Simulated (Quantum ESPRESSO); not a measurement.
**LiTi2O4 (Fd-3m): the O K absorption edge**

Aim: the near-edge shape at the O K edge of LiTi2O4 (Fd-3m), and what the core hole does to it.

Program: Quantum ESPRESSO 7.5. Level of theory: X-ray absorption near-edge structure, plane-wave PAW PBEsol, one-electron final states by a Lanczos continued fraction. Results are calculated unless marked as measured.

## 1. The structure

Symmetry: Fd-3m, No. 227, cubic system. The conventional cell has a = 8.391 Å, b = 8.391 Å, c = 8.391 Å, α = 90.00°, β = 90.00°, γ = 90.00°. Nearest to Ti lie 6 O at 1.98 Å. Nearest to O lie 3 Ti at 1.98 Å and 1 Li at 2.03 Å. Nearest to Li lie 4 O at 2.03 Å. Farther neighbours and most contacts between anions are not listed.

## 2. Ground state of the crystal

The ground state comes first: it tells whether the system has a gap, which decides how the excited electron is treated.

File scf.in:

```
&control
   calculation='scf', prefix='x', pseudo_dir='../pp', outdir='tmp', tprnfor=.true.
/
&system
   ibrav=0, nat=14, ntyp=4, nbnd=63
   ecutwfc=52, ecutrho=560
   occupations='smearing', smearing='mv', degauss=0.015
/
&electrons
   conv_thr=1.4e-07, electron_maxstep=120
   mixing_beta=0.5
/
ATOMIC_SPECIES
Ti 1.0 Ti.pbesol-spn-kjpaw.UPF
O3 1.0 O.pbesol-n-kjpaw.UPF
O 1.0 O.pbesol-n-kjpaw.UPF
Li 1.0 Li.pbesol-sl-kjpaw.UPF
CELL_PARAMETERS angstrom
  0.00000000 4.19550000 4.19550000
  4.19550000 0.00000000 4.19550000
  4.19550000 4.19550000 0.00000000
ATOMIC_POSITIONS crystal
Ti   0.12500000 0.62500000 0.12500000
Ti   0.12500000 0.12500000 0.62500000
Ti   0.62500000 0.12500000 0.12500000
Ti   0.12500000 0.12500000 0.12500000
O3   0.36000000 0.36000000 0.92000000
O    0.89000000 0.33000000 0.89000000
O    0.36000000 0.36000000 0.36000000
O    0.33000000 0.89000000 0.89000000
O    0.36000000 0.92000000 0.36000000
O    0.89000000 0.89000000 0.33000000
O    0.92000000 0.36000000 0.36000000
O    0.89000000 0.89000000 0.89000000
Li   0.75000000 0.75000000 0.75000000
Li   0.50000000 0.50000000 0.50000000
K_POINTS automatic
6 6 6 0 0 0
```

File Ti.pbesol-spn-kjpaw.ld1.in:

```
&input
   title='Ti', zed=22., rel=1, iswitch=3, dft='PBESOL',
   config='[Ar] 4s2 4p0 3d2'
/
&inputp
   file_pseudopw='Ti.pbesol-spn-kjpaw.UPF', author='',
   lpaw=.true.,
   pseudotype=3,
   lloc=-1,
   rcloc=1.6,
   which_augfun='PSQ',
   rmatch_augfun_nc=.true.,
   nlcc=.true.,
   new_core_ps=.true.,
   rcore=0.8,
   tm=.true.,
   lgipaw_reconstruction=.true., use_paw_as_gipaw=.true.
/
6
3S  1  0  2.00  0.00  0.85  1.30  0.0
4S  2  0  2.00  0.00  0.85  1.30  0.0
3P  2  1  6.00  0.00  0.80  1.60  0.0
4P  3  1  0.00  4.00  0.80  1.60  0.0
3D  3  2  2.00  0.00  0.80  1.50  0.0
3D  3  2  0.00  0.05  0.80  1.50  0.0
```

File O.pbesol-n-kjpaw.ld1.in:

```
&input
   title='O', zed=8., rel=1, iswitch=3, dft='PBESOL',
   config='[He] 2s2 2p4'
/
&inputp
   file_pseudopw='O.pbesol-n-kjpaw.UPF', author='',
   lpaw=.true.,
   pseudotype=3,
   lloc=-1,
   rcloc=1.1,
   which_augfun='PSQ',
   rmatch_augfun_nc=.true.,
   nlcc=.true.,
   new_core_ps=.true.,
   rcore=0.7,
   tm=.true.,
   lgipaw_reconstruction=.true., use_paw_as_gipaw=.true.
/
4
2S  1  0  2.00  0.00  1.00  1.30  0.0
2S  1  0  0.00  1.00  1.00  1.30  0.0
2P  2  1  4.00  0.00  0.90  1.35  0.0
2P  2  1  0.00  0.05  0.90  1.35  0.0
```

File Li.pbesol-sl-kjpaw.ld1.in:

```
&input
   title='Li', zed=3., rel=1, iswitch=3, dft='PBESOL',
   config='[He] 2s1 2p0'
/
&inputp
   file_pseudopw='Li.pbesol-sl-kjpaw.UPF', author='',
   lpaw=.true.,
   pseudotype=3,
   lloc=-1,
   rcloc=1.0,
   which_augfun='PSQ',
   rmatch_augfun_nc=.true.,
   tm=.true.,
   lgipaw_reconstruction=.true., use_paw_as_gipaw=.true.
/
4
1S  1  0  2.00  0.00  0.80  1.55  0.0
2S  2  0  1.00  0.00  0.80  1.55  0.0
2P  2  1  0.00  0.00  0.85  2.00  0.0
2P  2  1  0.00  1.00  0.85  2.00  0.0
```

Started as:

```sh
$ OMP_NUM_THREADS=1 mpirun --oversubscribe --bind-to none -np 4 pw.x -nk 4 -in scf.in > scf.out
```

The program printed:

```text
     [... banner and references ...]
using ibrav=0 with symmetry is DISCOURAGED, use correct ibrav instead

     G-vector sticks info
     --------------------

     Using Slab Decomposition

     bravais-lattice index     =            0
     lattice parameter (alat)  =      11.2124  a.u.
     unit-cell volume          =     996.7306 (a.u.)^3
     number of atoms/cell      =           14
     number of atomic types    =            4
     number of electrons       =       102.00
     number of Kohn-Sham states=           63
     kinetic-energy cutoff     =      52.0000  Ry
     charge density cutoff     =     560.0000  Ry
     scf convergence threshold =      1.4E-07
     mixing beta               =       0.5000
     number of iterations used =            8  plain     mixing
     Exchange-correlation= SLA  PW   PSX  PSC
                           (   1   4  10   8   0   0   0)

     celldm(1)=  11.212374  celldm(2)=   0.000000  celldm(3)=   0.000000
     celldm(4)=   0.000000  celldm(5)=   0.000000  celldm(6)=   0.000000

     crystal axes: (cart. coord. in units of alat)
               a(1) = (   0.000000   0.707107   0.707107 )
               a(2) = (   0.707107   0.000000   0.707107 )
               a(3) = (   0.707107   0.707107   0.000000 )

     reciprocal axes: (cart. coord. in units 2 pi/alat)
               b(1) = ( -0.707107  0.707107  0.707107 )
               b(2) = (  0.707107 -0.707107  0.707107 )
               b(3) = (  0.707107  0.707107 -0.707107 )

     PseudoPot. #1 for Ti:     Pseudo is Projector augmented-wave + core cor, Zval = 12.0

     ../pp/O.pbesol-n-kjpaw.UPF
     Pseudo is Projector augmented-wave + core cor, Zval =  6.0
     Shape of augmentation charge: PSQ
     Using radial grid of 1095 points,  4 beta functions with:
                l(1) =   0
                l(2) =   0
                l(3) =   1
                l(4) =   1
     Q(r) pseudized with 0 coefficients

     ../pp/O.pbesol-n-kjpaw.UPF
     Pseudo is Projector augmented-wave + core cor, Zval =  6.0
     Shape of augmentation charge: PSQ
     Using radial grid of 1095 points,  4 beta functions with:
                l(1) =   0
                l(2) =   0
                l(3) =   1
                l(4) =   1
     Q(r) pseudized with 0 coefficients

     PseudoPot. #4 for Li:     Pseudo is Projector augmented-wave, Zval =  3.0

     atomic species   valence    mass     pseudopotential
     Ti               12.00     1.00000     Ti( 1.00)
     O3                6.00     1.00000     O ( 1.00)
     O                 6.00     1.00000     O ( 1.00)
     Li                3.00     1.00000     Li( 1.00)

      6 Sym. Ops. (no inversion) found

   Cartesian axes

     site n.     atom                  positions (alat units)
         1        Ti     tau(   1) = (   0.5303301   0.1767767   0.5303301  )
         2        Ti     tau(   2) = (   0.5303301   0.5303301   0.1767767  )
         3        Ti     tau(   3) = (   0.1767767   0.5303301   0.5303301  )
         4        Ti     tau(   4) = (   0.1767767   0.1767767   0.1767767  )
         5        O3     tau(   5) = (   0.9050967   0.9050967   0.5091169  )
         6        O      tau(   6) = (   0.8626703   1.2586501   0.8626703  )
         7        O      tau(   7) = (   0.5091169   0.5091169   0.5091169  )
         8        O      tau(   8) = (   1.2586501   0.8626703   0.8626703  )
         9        O      tau(   9) = (   0.9050967   0.5091169   0.9050967  )
        10        O      tau(  10) = (   0.8626703   0.8626703   1.2586501  )
        11        O      tau(  11) = (   0.5091169   0.9050967   0.9050967  )
        12        O      tau(  12) = (   1.2586501   1.2586501   1.2586501  )
        13        Li     tau(  13) = (   1.0606602   1.0606602   1.0606602  )
        14        Li     tau(  14) = (   0.7071068   0.7071068   0.7071068  )

     number of k points=    32  Marzari-Vanderbilt smearing, width (Ry)=  0.0150
[...]
estimated scf accuracy    <       4.87701630 Ry

     iteration #  2     ecut=    52.00 Ry     beta= 0.50
     Davidson diagonalization with overlap
     ethr =  4.78E-03,  avg # of iterations =  7.6

     total energy              =   -1086.06758652 Ry
     estimated scf accuracy    <       8.79106892 Ry

     iteration #  3     ecut=    52.00 Ry     beta= 0.50
     Davidson diagonalization with overlap
     ethr =  4.78E-03,  avg # of iterations =  2.0

     total energy              =   -1087.65075684 Ry
     estimated scf accuracy    <       0.17376474 Ry

     iteration #  4     ecut=    52.00 Ry     beta= 0.50
     Davidson diagonalization with overlap
     ethr =  1.70E-04,  avg # of iterations = 10.4

     total energy              =   -1087.98247463 Ry
     estimated scf accuracy    <       0.29458335 Ry

     iteration #  5     ecut=    52.00 Ry     beta= 0.50
     Davidson diagonalization with overlap
     ethr =  1.70E-04,  avg # of iterations =  2.1

     total energy              =   -1088.01386969 Ry
     estimated scf accuracy    <       0.01445415 Ry

[...]
c_bands:  1 eigenvalues not converged
     c_bands:  1 eigenvalues not converged
     c_bands:  1 eigenvalues not converged
     c_bands:  1 eigenvalues not converged
     c_bands:  1 eigenvalues not converged
[...]
c_bands:  1 eigenvalues not converged
     c_bands:  1 eigenvalues not converged
     c_bands:  1 eigenvalues not converged
[...]
c_bands:  1 eigenvalues not converged
[...]
total energy              =   -1088.04544461 Ry
[...]
iteration # 16     ecut=    52.00 Ry     beta= 0.50
     Davidson diagonalization with overlap
     ethr =  6.84E-09,  avg # of iterations =  7.2

     total energy              =   -1088.04544774 Ry
     estimated scf accuracy    <       0.00000222 Ry

     iteration # 17     ecut=    52.00 Ry     beta= 0.50
     Davidson diagonalization with overlap
     ethr =  2.18E-09,  avg # of iterations =  2.0

     total energy              =   -1088.04544799 Ry
     estimated scf accuracy    <       0.00000021 Ry

     iteration # 18     ecut=    52.00 Ry     beta= 0.50
     Davidson diagonalization with overlap
     ethr =  2.10E-10,  avg # of iterations =  9.8

     End of self-consistent calculation

          k = 0.0000 0.0000 0.0000 (  6303 PWs)   bands (ev):

   -47.9802 -47.8965 -47.8965 -47.8965 -34.8801 -34.8785 -25.1266 -24.6191
   -24.6191 -24.6191 -24.2900 -24.2900 -24.2190 -24.2190 -24.2190 -24.0985
   -24.0985 -24.0985 -10.3230  -9.3648  -9.3648  -9.3648  -8.6849  -8.5579
    -8.5579  -8.5579   1.8620   2.6574   2.6574   2.6574   3.6454   3.6454
     4.0958   4.2373   4.2373   4.5576   4.5576   4.5576   5.3239   5.3239
     5.3239   5.7426   5.7426   5.7426   6.2085   6.2085   6.2085   6.8106
     6.8106   6.8106   9.5264   9.5264  10.9359  10.9359  10.9359  11.1903
    11.7874  11.7874  11.7874  11.8131  11.8131  11.8131  13.9484

     [... bands of 31 further k-points ...]

     the Fermi energy is    10.4163 ev

!    total energy              =   -1088.04544819 Ry
     total all-electron energy =     -8054.771507 Ry
     estimated scf accuracy    <       0.00000002 Ry
     smearing contrib. (-TS)   =      -0.00213805 Ry
     internal energy E=F+TS    =   -1088.04331015 Ry

     The total energy is F=E-TS. E is the sum of the following terms:
     one-electron contribution =    -374.77856281 Ry
     hartree contribution      =     235.07769147 Ry
     xc contribution           =    -139.96369435 Ry
     ewald contribution        =    -480.87571875 Ry
     one-center paw contrib.   =    -327.50302571 Ry

     convergence has been achieved in  18 iterations

     Forces acting on atoms (cartesian axes, Ry/au):

     atom    1 type  1   force =     0.00000304   -0.00000147    0.00000147
     atom    2 type  1   force =     0.00000031    0.00000031   -0.00000031
     atom    3 type  1   force =    -0.00000147    0.00000304    0.00000147
     atom    4 type  1   force =    -0.00000147   -0.00000147   -0.00000304
     atom    5 type  2   force =    -0.01862375   -0.01862375    0.01862375
[...]
atom   12 type  3   force =    -0.01862458   -0.01862458   -0.01862353
     atom   13 type  4   force =    -0.00000016   -0.00000016    0.00000016
     atom   14 type  4   force =     0.00000013    0.00000013   -0.00000013

     Total force =     0.091239     Total SCF correction =     0.000249

     XML data file, charge density, pseudopotentials, collected wavefunctions

=------------------------------------------------------------------------------=
   JOB DONE.
=------------------------------------------------------------------------------=
```

It took 1.9 min on 4 MPI ranks of Intel Xeon 6975P-C (Granite Rapids), shared host; peak memory 0.41 GiB.

Absorbing atoms carry a label of their own (element plus a letter or digit), as the spectrum program needs them as separate species.

The mesh shows no gap, so the system is treated as a metal and the core electron is put at the Fermi level (neutral cell).

## 3. Spectrum without a core hole, O atom 5

Without a hole the spectrum is the empty density of states of the right symmetry on the absorber, weighted by matrix elements. It needs only the small cell and serves as the baseline.

The absorber has 3 Ti at 1.98 Å and 1 Li at 2.03 Å (distorted tetrahedral, site symmetry 3m).

File xspectra.in:

```
&input_xspectra
   calculation='xanes_dipole', edge='K'
   prefix='x', outdir='tmp', xiabs=2, xe0=10.4163
   xonly_plot=.false., x_save_file='xanes.sav'
   xniter=3000, xcheck_conv=20, xerror=0.005
   xcoordcrys=.false., xepsilon(1)=1, xepsilon(2)=0, xepsilon(3)=0
/
&plot
   xnepoint=413, xemin=-10, xemax=45, terminator=.true., cut_occ_states=.true.
   xgamma=0.4
/
&pseudos
   filecore='../O.wfc'
/
&cut_occ
   cut_desmooth=0.1, cut_stepl=0.05, cut_stepu=0.05, cut_ierror=1e-5
/
6 6 6 0 0 0
```

Started as:

```sh
$ OMP_NUM_THREADS=1 mpirun --oversubscribe --bind-to none -np 4 xspectra.x -nk 4 -in xspectra.in > xspectra.out
```

The program printed:

```text
     [... banner and references ...]
Reading input_file

     calculation: xanes_dipole

     xepsilon  [cartesian coordinates]:   1.000000   0.000000   0.000000

     xonly_plot: FALSE
        => complete calculation: Lanczos + spectrum plot

     filecore (core-wavefunction file): ../O.wfc

     main plot parameters:
        cut_occ_states: TRUE
        gamma_mode:  constant
        -> using xgamma [eV]:  0.40
        xemin [eV]: -10.00
        xemax [eV]:  45.00
        xnepoint:  413
        xe0 [eV]:  10.416300 (energy zero read in input file)

[...]
Results of STEP 1 successfully written in x_save_file
     x_save_file name:
     ->  xanes.sav
     x_save_file version:  2

     ... End STEP 1 ...

     ... Begin STEP 2 ...

     The spectrum is calculated using the following parameters:
        xe0 [eV]:   10.4163
        the occupied states are elimintate from the spectrum
        xemin [eV]: -10.00
        xemax [eV]:  45.00
        xnepoint:  413
        constant broadening parameter [eV]:    0.400
        Core level energy [eV]:  -543.1
         (from electron binding energy of neutral atoms in X-ray data booklet)

     Cross-section successfully written in xanes.dat

     ... End STEP 2 ...

                                END JOB XSpectra
```

The job ended after 2.2 min (4 MPI ranks; peak memory 0.31 GiB).

The O K spectrum, O atom 5, no core hole (energy from the energy zero of the input (xe0, at the border of filled and empty states); intensity scaled to a mean of 1 over the first 20 eV; the points at xe0, where the cut of filled states can leave a spike, are interpolated):

| E (eV) | intensity |
| --- | --- |
| -2.0 | 0.07 |
| -1.5 | 0.10 |
| -1.0 | 0.14 |
| -0.5 | 0.25 |
| 0.0 | 0.61 |
| 0.5 | 1.17 |
| 1.0 | 1.64 |
| 1.5 | 1.30 |
| 2.0 | 0.60 |
| 2.5 | 0.55 |
| 3.0 | 0.97 |
| 3.5 | 1.93 |
| 4.0 | 2.13 |
| 4.5 | 0.92 |
| 5.0 | 0.60 |
| 5.5 | 0.65 |
| 6.0 | 0.92 |
| 6.5 | 1.41 |
| 7.0 | 1.25 |
| 7.5 | 0.57 |
| 8.0 | 0.44 |
| 8.5 | 0.53 |
| 9.0 | 0.77 |
| 9.5 | 0.83 |
| 10.0 | 0.91 |
| 10.5 | 1.36 |
| 11.0 | 1.38 |
| 11.5 | 1.18 |
| 12.0 | 1.22 |
| 12.5 | 1.24 |
| 13.0 | 1.12 |
| 13.5 | 0.95 |
| 14.0 | 0.84 |
| 14.5 | 0.87 |
| 15.0 | 1.05 |
| 15.5 | 1.08 |
| 16.0 | 1.03 |
| 16.5 | 1.02 |
| 17.0 | 0.89 |
| 17.5 | 0.72 |
| 18.0 | 0.72 |
| 18.5 | 0.82 |
| 19.0 | 0.98 |
| 19.5 | 0.83 |
| 20.0 | 0.61 |
| 20.5 | 0.46 |
| 21.0 | 0.37 |
| 21.5 | 0.34 |
| 22.0 | 0.32 |
| 22.5 | 0.35 |
| 23.0 | 0.45 |
| 23.5 | 0.52 |
| 24.0 | 0.55 |
| 24.5 | 0.58 |
| 25.0 | 0.54 |
| 25.5 | 0.55 |
| 26.0 | 0.59 |
| 26.5 | 0.64 |
| 27.0 | 0.72 |
| 27.5 | 0.62 |
| 28.0 | 0.47 |
| 28.5 | 0.48 |
| 29.0 | 0.54 |
| 29.5 | 0.55 |
| 30.0 | 0.58 |
| 30.5 | 0.62 |
| 31.0 | 0.64 |
| 31.5 | 0.64 |
| 32.0 | 0.68 |

Main maxima below 24 eV (height): 0.9 eV (1.66), 3.8 eV (2.36), 6.7 eV (1.56), 10.7 eV (1.49), 12.6 eV (1.25) and 15.4 eV (1.10). A K edge sees empty p states; the first features are O p mixed into the empty d states of the Ti neighbours, and the broad ones above probably into the cations' higher empty bands.

## 4. Another broadening

The final state's lifetime shortens with energy, so measured features broaden above the edge; the saved Lanczos coefficients are redrawn with a width that grows.

File xspectra_plot.in:

```
&input_xspectra
   calculation='xanes_dipole', edge='K'
   prefix='x', outdir='tmp', xiabs=2, xe0=10.4163
   xonly_plot=.true., x_save_file='xanes.sav'
   xniter=3000, xcheck_conv=20, xerror=0.005
   xcoordcrys=.false., xepsilon(1)=1, xepsilon(2)=0, xepsilon(3)=0
/
&plot
   xnepoint=413, xemin=-10, xemax=45, terminator=.true., cut_occ_states=.true.
   gamma_mode='variable', gamma_energy(1)=4, gamma_energy(2)=25, gamma_value(1)=0.3, gamma_value(2)=2.5
/
&pseudos
   filecore='../O.wfc'
/
&cut_occ
   cut_desmooth=0.1, cut_stepl=0.05, cut_stepu=0.05, cut_ierror=1e-5
/
6 6 6 0 0 0
```

Started as:

```sh
$ OMP_NUM_THREADS=1 xspectra.x -in xspectra_plot.in > xspectra_plot.out
```

The program printed:

```text
     [... banner and references ...]
Reading input_file
     -------------------------------------------------------------------------

     calculation: xanes_dipole

     xonly_plot: TRUE
        => only the spectrum plot

     main plot parameters:
        cut_occ_states: TRUE
        gamma_mode:  variable
        -> first, constant up to point ( 4.00, 0.30) [eV]
        -> then, linear up to point (25.00, 2.50) [eV]
        -> finally, constant up to xemax
        xemin [eV]: -10.00
        xemax [eV]:  45.00
        xnepoint:  413
[...]
xemin [eV]: -10.00
        xemax [eV]:  45.00
        xnepoint:  413
        energy-dependent broadening parameter:
         -> first, constant up to point ( 4.00, 0.30) [eV]
         -> then, linear up to point (25.00, 2.50) [eV]
         -> finally, constant up to xemax
        Core level energy [eV]:  -543.1
         (from electron binding energy of neutral atoms in X-ray data booklet)

     Cross-section successfully written in xanes.dat

     -------------------------------------------------------------------------
                                END JOB XSpectra
     -------------------------------------------------------------------------
[key lines of the parts left out:]
Fermi level [eV]:  10.7694
```

Elapsed: 2.9 s, on 1 MPI rank; peak memory 0.05 GiB.

With a Lorentzian half width 0.3 eV up to 4 eV, rising linearly to 2.5 eV at 25 eV, the maxima are 0.9 eV (1.92), 3.9 eV (2.90), 6.7 eV (1.32) and 11.0 eV (1.17).

## 5. Cell without a hole, the energy reference

The photon energy needs a difference of total energies, so the cell and mesh of the coming hole run are first run without a hole.

scf.in: that of step 2 with these lines changed.

```diff
@@ -4,3 +4,3 @@
 &system
-   ibrav=0, nat=14, ntyp=4, nbnd=63
+   ibrav=0, nat=14, ntyp=3, nbnd=63
    ecutwfc=52, ecutrho=560
@@ -14,3 +14,2 @@
 Ti 1.0 Ti.pbesol-spn-kjpaw.UPF
-O3 1.0 O.pbesol-n-kjpaw.UPF
 O 1.0 O.pbesol-n-kjpaw.UPF
@@ -26,3 +25,3 @@
 Ti   0.12500000 0.12500000 0.12500000
-O3   0.36000000 0.36000000 0.92000000
+O    0.36000000 0.36000000 0.92000000
 O    0.89000000 0.33000000 0.89000000
@@ -37,2 +36,2 @@
 K_POINTS automatic
-6 6 6 0 0 0
+5 5 5 0 0 0
```

Started as:

```sh
$ OMP_NUM_THREADS=1 mpirun --oversubscribe --bind-to none -np 4 pw.x -nk 4 -in scf.in > scf.out
```

The program printed:

```text
     [... banner and references ...]
[banner, memory and clock lines left out]
using ibrav=0 with symmetry is DISCOURAGED, use correct ibrav instead

     G-vector sticks info

     bravais-lattice index     =            0
     lattice parameter (alat)  =      11.2124  a.u.
     unit-cell volume          =     996.7306 (a.u.)^3
     number of atoms/cell      =           14
     number of atomic types    =            3
[...]
atom    1 type  1   force =    -0.00000000   -0.00000000    0.00000000
     atom    2 type  1   force =     0.00000000   -0.00000000    0.00000000
     atom    3 type  1   force =    -0.00000000   -0.00000000    0.00000000
[...]
atom   13 type  3   force =    -0.00000000   -0.00000000    0.00000000
     atom   14 type  3   force =     0.00000000    0.00000000   -0.00000000

     Total force =     0.091208     Total SCF correction =     0.000501

     XML data file, charge density, pseudopotentials, collected wavefunctions
[key lines of the parts left out:]
!    total energy              =   -1088.04558129 Ry
the Fermi energy is    10.4081 ev
convergence has been achieved in  28 iterations
```

Elapsed: 91 s, on 4 MPI ranks; peak memory 0.38 GiB; 6 min of CPU time.

Reference energy: -109590.751 eV with the cores included.

(Continued in part 2 of 3.)

[Banner, clock and machine lines of the logs are left out without a mark of their own.]

[Logs are printed without paths, hosts, clocks, repeated set-up lines and the standing remarks that a program may print on its own settings, such as how far it seeks lower states.]

[Hosts, paths, dates, database ids (printed as entryN), source tags and the programs' standing remarks are cut or masked in the printed files.]

[Lists of maxima count a maximum above −3 eV only where it reaches 4 % of the highest in the window and stands out from its surroundings by 2 % of it (1.5 % where it reaches 55 %); shoulders and weaker maxima are passed over, and of the rest the first, up to two pre-edge ones and the few strongest are named.]
